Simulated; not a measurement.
## B on Cu(111): change of the work function

How does B on the fcc site change the work function of Cu(111) as the layer fills?

Calculated with an electronic-structure code; plane-wave DFT, PBE, built-in PAW.

## Step 1: The structure

The cell holds 4 atoms: 4 Cu. Cell: a = 2.553 Å, b = 2.553 Å, c = 24.253 Å, α = 90.0°, β = 90.0°, γ = 60.0°. Vacuum lies along c.

Coordinates:

```cif
data_structure
_symmetry_space_group_name_H-M 'P 1'
_symmetry_Int_Tables_number 1
_cell_length_a 2.5527
_cell_length_b 2.5527
_cell_length_c 24.2527
_cell_angle_alpha 90.000
_cell_angle_beta 90.000
_cell_angle_gamma 60.000
_cell_volume 136.86
loop_
_atom_site_label
_atom_site_type_symbol
_atom_site_fract_x
_atom_site_fract_y
_atom_site_fract_z
_atom_site_occupancy
Cu1 Cu 0.00000 0.00000 0.37109 1
Cu2 Cu 0.33333 0.33333 0.45703 1
Cu3 Cu 0.66667 0.66667 0.54297 1
Cu4 Cu 0.00000 0.00000 0.62891 1
```

## Step 2: The clean slab

The bare slab comes first, as the zero from which every change is counted. The two lowest layers are held at bulk places and the upper ones relax. The dipole correction removes the false field that a one-sided slab makes across the periodic vacuum, so each face gets a flat vacuum level of its own.

The input, input.yaml:

```yaml
crystal:
  lattice:
    - [2.5526554801, 0.0, 0.0]
    - [1.27632774, 2.2106644929, 0.0]
    - [0.0, 0.0, 24.2527034153]
  atoms:
    - { symbol: Cu, position: [0.0, 0.0, 0.3710926508] }
    - { symbol: Cu, position: [0.3333333333, 0.3333333333, 0.4570308836] }
    - { symbol: Cu, position: [0.6666666667, 0.6666666667, 0.5429691164] }
    - { symbol: Cu, position: [0.0, 0.0, 0.6289073492] }
kpoints:
  mp_grid: { grid: [12, 12, 1] }
hamiltonian:
  xc: pbe
scf:
  occupations: { method: fermi_dirac, width: 0.1 }
  convergence: { dr2_threshold: 1.0e-08 }
efield:
  axis: 3
  dipole_correction: true
  ramp_position: 0.97
  ramp_width: 0.06
relax:
  f_tol: 0.02
  max_steps: 60
  constraints: [{ sites: [0, 1] }]
output:
  write_potential: true
  write_density: true
  volumetric_format: npy
```

Command:

```sh
dft run input.yaml --threads 4 --pin off --max-ram 16384MiB --backend cpu --events-out ev --progress --plain --runs-dir out
```

Numbers of over 12 decimals in the logs are rounded to 6 here.

Output:

```text
Engine: dft, x86_64-unknown-linux-gnu
Pseudopotentials: kind: paw
Pseudopotential: Cu, paw, valence charge 19, recommended cutoff 420 eV (normal), Cu.paw
Functional definition: PBE
  parameter kappa = 0.804
  parameter beta = 0.066725
  exchange = pbe_x(kappa = kappa, mu = beta*pi^2/3)
  correlation = pbe_c(beta = beta)
Crystal: 4 atoms, lattice volume = 136.860 Å³
Basis set: ecut = 420 eV, 2739 PW (Γ), exchange–correlation on 36×36×360 points (8 copies of the dense FFT grid, shifted against one another)
Bands: 46, of which v1, the nominal top of the filled ones, is band 38 counted from 1 (37 counted from 0)
Symmetry: 6 space group operations
k-points: 19 of 144 (time reversal used)
Non-local potential: Cu, projectors of the file, l = 0: 3, l = 1: 2, l = 2: 3, l = 3: 1
PAW form: soft (Blöchl's): semilocal exchange-correlation on the pseudo side does not see the compensation charge
PAW one-centre angular grid: Cu, 590 points (default); XC on 64 Gauss nodes
Initial density: superposition of atomic densities (neutral atoms: chi_scale 0, normalization atom), corrected by the library's trained network
Initial wavefunctions: pseudopotential atomic-orbital guess
Functional: x = pbe(κ = 0.804, μ = 0.219515), c = pbe(β = 0.066725)
SCF iter   1: F=—  HF=-26499.782585 eV  |F-HF|=—  |Δ(HF+E_count)|=         —  Δρ=1.47e-3  dr2=6.66e-3  ethr=1.77e-3  p=0.000 e·Å  D=4.81e-13 V/Å  ΔV_dip=-0.00 eV  dr2_dipole=2.85e-8  V_vac-E_F(+/−)=4.73/4.73 eV  ⟨swp⟩=8.5  Hψ=3842  notcnv=0  defer=14
efield: sawtooth ramp at fractional position 0.9700 (set: `efield.ramp_position`, or a place that a band, a saddle search or an elastic batch's reference lends), width 0.0600; the density the first Hamiltonian is built on has a dipole p = 0.000 e·Å; the dipole correction subtracts the counter field D = 4.81e-13 V/Å, which shifts the + side's vacuum level by -0.00 eV against the − side's; the planar-averaged density in the ramp window peaks in size at 4.1e-5 e/Å³
preconditioner: auto → LDOS  [insulator: Δε(μ)=0.354 eV  Ē_g=8.430 eV  σ=0.100 eV  W_gap=0.62  n_scr=18 (ndim 8)  ℏωp=21.1 eV  f_vac=0.614  D(μ)=1.13/eV (n_scr^D=8)  ε∞_Penn≈7.2  β→1.0]
SCF iter   2: F=—  HF=-26499.789740 eV  |F-HF|=—  |Δ(HF+E_count)|=   7.16e-3  Δρ=2.64e-3  dr2=1.12e-2  ethr=8.77e-6  p=0.000 e·Å  D=7.48e-6 V/Å  ΔV_dip=-0.00 eV  dr2_dipole=6.74e-8  V_vac-E_F(+/−)=4.82/4.82 eV  ⟨swp⟩=2.9  Hψ=2151  notcnv=0  defer=27
SCF iter   3: F=—  HF=-26499.788177 eV  |F-HF|=—  |Δ(HF+E_count)|=   1.56e-3  Δρ=2.15e-3  dr2=3.58e-3  ethr=8.77e-6  p=-0.000 e·Å  D=-6.61e-6 V/Å  ΔV_dip=0.00 eV  dr2_dipole=3.90e-9  V_vac-E_F(+/−)=4.78/4.78 eV  ⟨swp⟩=2.0  Hψ=1532  notcnv=0  defer=27
SCF iter   4: F=—  HF=-26499.787359 eV  |F-HF|=—  |Δ(HF+E_count)|=   8.18e-4  Δρ=2.43e-4  dr2=1.31e-4  ethr=4.72e-6  p=-0.000 e·Å  D=-1.37e-6 V/Å  ΔV_dip=0.00 eV  dr2_dipole=1.43e-9  V_vac-E_F(+/−)=4.77/4.77 eV  ⟨swp⟩=2.0  Hψ=1282  notcnv=0  defer=27
SCF iter   5: F=—  HF=-26499.787342 eV  |F-HF|=—  |Δ(HF+E_count)|=   1.72e-5  Δρ=1.75e-4  dr2=3.18e-5  ethr=1.73e-7  p=-0.000 e·Å  D=-8.26e-8 V/Å  ΔV_dip=0.00 eV  dr2_dipole=1.56e-13  V_vac-E_F(+/−)=4.78/4.78 eV  ⟨swp⟩=2.1  Hψ=1339  notcnv=0  defer=27
SCF iter   6: F=—  HF=-26499.787340 eV  |F-HF|=—  |Δ(HF+E_count)|=   2.27e-6  Δρ=1.60e-4  dr2=2.49e-5  ethr=4.18e-8  p=0.000 e·Å  D=1.11e-7 V/Å  ΔV_dip=-0.00 eV  dr2_dipole=1.48e-12  V_vac-E_F(+/−)=4.78/4.78 eV  ⟨swp⟩=2.3  Hψ=1425  notcnv=0  defer=27
SCF iter   7: F=—  HF=-26499.787337 eV  |F-HF|=—  |Δ(HF+E_count)|=   2.18e-6  Δρ=5.82e-5  dr2=3.29e-6  ethr=3.27e-8  p=0.000 e·Å  D=5.48e-8 V/Å  ΔV_dip=-0.00 eV  dr2_dipole=4.23e-12  V_vac-E_F(+/−)=4.78/4.78 eV  ⟨swp⟩=2.3  Hψ=1116  notcnv=0  defer=27
SCF iter   8: F=—  HF=-26499.787328 eV  |F-HF|=—  |Δ(HF+E_count)|=   9.08e-6  Δρ=1.25e-5  dr2=1.96e-7  ethr=4.33e-9  p=-0.000 e·Å  D=-6.00e-9 V/Å  ΔV_dip=0.00 eV  dr2_dipole=1.63e-13  V_vac-E_F(+/−)=4.78/4.78 eV  ⟨swp⟩=2.1  Hψ=1233  notcnv=0  defer=27
SCF iter   9: F=-26499.787329 eV  HF=-26499.787329 eV  |F-HF|=4.49e-9  |Δ(HF+E_count)|=   1.91e-7  Δρ=2.15e-6  dr2=4.95e-9  ethr=1.32e-11  p=0.000 e·Å  D=1.07e-7 V/Å  ΔV_dip=-0.00 eV  dr2_dipole=1.44e-12  V_vac-E_F(+/−)=4.79/4.79 eV  ⟨swp⟩=8.4  Hψ=6821  notcnv=0
SCF 1 converged in 9 iterations: F = -26499.787329 eV  dr2 = 4.95e-9
  greatest PAW one-centre occupation: 1.000 electrons in one spin orbital (limit 2), on the Cu atom at site 3 (counted from 0), in its partial waves of l = 0
relax step   1: F+E_penalty+E_count = -26499.78732861 eV  Δ(F+E_penalty+E_count) = +0.000e0 eV  max|allowed force component| = 1.263e-2 eV/Å  Δτ_max = 0.0000 Å  (9 SCF iters, accepted)
NSCF: frozen V_eff on 19 k-points
the band table was solved once a step of the walk had ended and its energy, with any forces and stress, was formed, with the checks that follow a solve (4566 applications of the Hamiltonian). They found nothing against the state; the energy, forces and stress were not computed again (output.eigenvalues in the input reference)
WARN: The input density's exchange-correlation potential varies sharply where the density is thin. Do not read a vacuum level from v_tot or v_xc, or from such a field of the output density. On a cell that repeats whose density bears no net charge and no dipole along the vacuum's axis use v_es (v_loc + v_h of the components); under efield.dipole_correction with no amplitude use v_es + v_field, which holds any external [...]
SCF converged after 9 iterations
Free energy (F): -26499.787329 eV
Harris-Foulkes:  -26499.787329 eV  (|F-HF|=4.49e-9)
Internal energy: -26499.748950 eV  (E = F + TS)
E sigma→0 (E₀):  -26499.768139 eV
Entropy (-TS):   -0.038378 eV (-9.595 meV/atom)
Fermi energy:    2.702448 eV
Dipole field:    D = -0.000002 V/Å  (p = -0.000001 e·Å, saw-weighted, corrected)
Work function:   Φ+ = 4.7859 eV   Φ− = 4.7858 eV
Levels:          The Fermi level and band energies are counted from a zero that moves with the ramp; work functions are not
--- Per-component energies (eV) ---
  E_band       = -2495.104464
  E_kinetic    = 1198.592199
  E_local      = -181627.940410  (includes V_loc(G=0)·N_el)
  E_nonlocal   = 1563.718168
  E_hartree    = 89322.477322
  E_xc         = -355.976177
  E_vxc        = -459.154353  (∫ρ·V_xc dr)
  E_paw        = -6655.772122  (= ΣΔE_a)
  E_vpaw       = -1815.295397  (= ΣTr[D̂ρ^β])
  E_aug_tail   = 0.001085  (compensation charges beyond the density's cutoff)
  E_efield     = 0.000000  (sawtooth field / dipole correction)
  E_vefield    = 0.000000  (∫n·V_field dr)
  E_ewald      = 70055.150985
  E_smearing   = -0.038378  (= −TS)
  E_closure    = -0.000000  (closes the sum)
  Σ components = -26499.787329   (vs F -26499.787329, Δ=0.00e0)
--- Forces (eV/Å), atoms counted from 1 ---
  atom   1  Cu     0.00000000     0.00000000     0.01262897
  atom   2  Cu     0.00000000     0.00000000     0.00864294
  atom   3  Cu    -0.00000000     0.00000000    -0.00864301
  atom   4  Cu    -0.00000000    -0.00000000    -0.01263046
  max |Σ_I F_I| component: 1.56e-6 eV/Å
--- Band table (eV; the first three rows and the last of 19) ---
  k-point 0: bands = [... 34 lower, 0.7015, 0.9883, 0.9883, 1.1278, 1.1278, 1.4792, 2.4508, 6.9317, ... 4 higher]
  k-point 1: bands = [... 34 lower, 0.7069, 0.7722, 0.9591, 0.9858, 1.1309, 1.9111, 3.0010, 7.1104, ... 4 higher]
  k-point 2: bands = [... 34 lower, 0.6428, 0.7099, 0.9780, 1.1384, 1.2113, 2.6414, 4.1277, 7.6456, ... 4 higher]
  k-point 18: bands = [... 34 lower, 1.0442, 1.0505, 6.1270, 6.3749, 6.3749, 7.1516, 7.1516, 7.9011, ... 4 higher]
--- Relaxed structure (1 steps of the walk, 1 accepted, 0 SCFs on fresh bases) ---
  F+E_penalty+E_count = -26499.78732861 eV   max|allowed force component| = 1.263e-2 eV/Å
  atoms:
    - { symbol: Cu, position: [0.0, 0.0, 0.3710926508] }
    - { symbol: Cu, position: [0.333333, 0.333333, 0.4570308836] }
    - { symbol: Cu, position: [0.666667, 0.666667, 0.5429691164] }
    - { symbol: Cu, position: [0.0, 0.0, 0.6289073492] }
```

Run time: 2.6 s. Hardware: 4 threads of Intel Xeon Platinum 8488C (Sapphire Rapids), shared host; peak memory 0.55 GiB; 9.6 s of CPU time.

No atom moved by 0.005 Å in the relaxation.

This step gave:

```yaml
energy_at_zero_smearing: -26499.7681 eV
work_function_upper_face: 4.786 eV
dipole_along_the_normal: -1.40e-6 e·Å
```

Running mean over 2.084 Å of the planar mean; the ramp of the sawtooth is left out. Electron's electrostatic potential energy less the Fermi level against z:

```
z (Å)  electron's electrostatic potential energy less the Fermi level (eV)
  3.0                                                                 4.79
  3.5                                                                 4.79
  4.0                                                                 4.79
  4.5                                                                 4.78
  5.0                                                                 4.78
  5.5                                                                 4.77
  6.0                                                                 4.73
  6.5                                                                 4.60
  7.0                                                                 4.11
  7.5                                                                 2.00
  8.0                                                                -2.75
  8.5                                                                -7.12
  9.0                                                                -8.54
  9.5                                                                -8.74
 10.0                                                                -8.78
 10.5                                                                -8.81
 11.0                                                                -8.83
 11.5                                                                -8.82
 12.0                                                                -8.81
 12.5                                                                -8.81
 13.0                                                                -8.82
 13.5                                                                -8.82
 14.0                                                                -8.79
 14.5                                                                -8.76
 15.0                                                                -8.69
 15.5                                                                -8.16
 16.0                                                                -5.25
 16.5                                                               -0.203
 17.0                                                                 3.41
 17.5                                                                 4.43
 18.0                                                                 4.68
 18.5                                                                 4.76
 19.0                                                                 4.78
 19.5                                                                 4.78
 20.0                                                                 4.79
 20.5                                                                 4.79
 21.0                                                                 4.79
```

The work function of the upper face is 4.79 eV.

(Continued in part 2 of 4.)

[Logs are printed without paths, hosts, clocks, repeated set-up lines and the standing remarks that a program may print on its own settings, such as how far it seeks lower states.]

[Hosts, paths, dates, database ids (printed as entryN), source tags and the programs' standing remarks are cut or masked in the printed files.]

[Maps of the electrostatic potential energy from the program leave out the sawtooth potential of an applied field or a dipole correction, so their vacuum need not be flat; planar profiles and work functions include it.]
